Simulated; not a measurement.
ScAlN2 (wurtzite [0001] superlattice) (P3m1), computed twice by G0W0.

The structure was built from a prototype and need not be the compound's stable phase.

Symmetry: P3m1, No. 156, trigonal system. Conventional cell: a = 3.328 Å, b = 3.328 Å, c = 5.100 Å, α = 90.00°, β = 90.00°, γ = 120.00°. Nearest to Al lie 4 N at 1.88 to 1.98 Å. Nearest to N lie 1 Al at 1.88 Å and 3 Sc at 2.01 Å. Nearest to Sc lie 4 N at 2.01 to 2.15 Å. Nearest to N lie 3 Al at 1.98 Å and 1 Sc at 2.15 Å. It derives from AlN. Farther neighbours and most contacts between anions are not listed.

```xyz
4
Lattice="3.3279 0.0000 0.0000 -1.6639 2.8820 0.0000 0.0000 0.0000 5.1004" Properties=species:S:1:pos:R:3 pbc="T T T"
Al    0.0000    1.9213    0.2470
N     0.0000    1.9213    2.1292
Sc    1.6639    0.9607    2.7307
N     1.6639    0.9607    4.8759
```

The structure was relaxed with PBEsol. The runs that relaxed it are not among those shown.

The first (start PBEsol, 6×6×4 mesh, 128 empty bands, screening to 110 eV, PAW set soft_1 files; 8 threads of Arm Neoverse N1, shared host) gave, on its mesh: starting gap 3.26 eV, G0W0 gap 4.17 eV, RPA ε∞ (mean) 5.70, 79 s.

Question: The second changes empty bands from 128 to 32 and screening cutoff (eV) from 110.0 to 44. What does it give?

It gave: starting gap 3.26 eV, G0W0 gap 3.83 eV, RPA ε∞ (mean) 5.82, 19 s. The G0W0 gap moves by −0.34 eV, +0.00 eV from the start and −0.34 eV from the correction. Σc changes by +0.57 eV at the valence top and +0.23 eV at the conduction bottom, and Σx − Vxc between them by +0.00 eV.

Limits: not at the basis limit.

[Paths, hosts, dates, memory and timing lines, banners, echoed tables and standing remarks are left out of the program output.]

[Logs are printed without paths, hosts, clocks, repeated set-up lines and the standing remarks that a program may print on its own settings, such as how far it seeks lower states.]

[Runs of the session that timed out or met a known fault of the program may be left out.]

[Cells called generated may have been cut or substituted from an entry of the Crystallography Open Database or the Materials Project.]

[Hosts, paths, dates, database ids (printed as entryN), source tags and the programs' standing remarks are cut or masked in the printed files.]
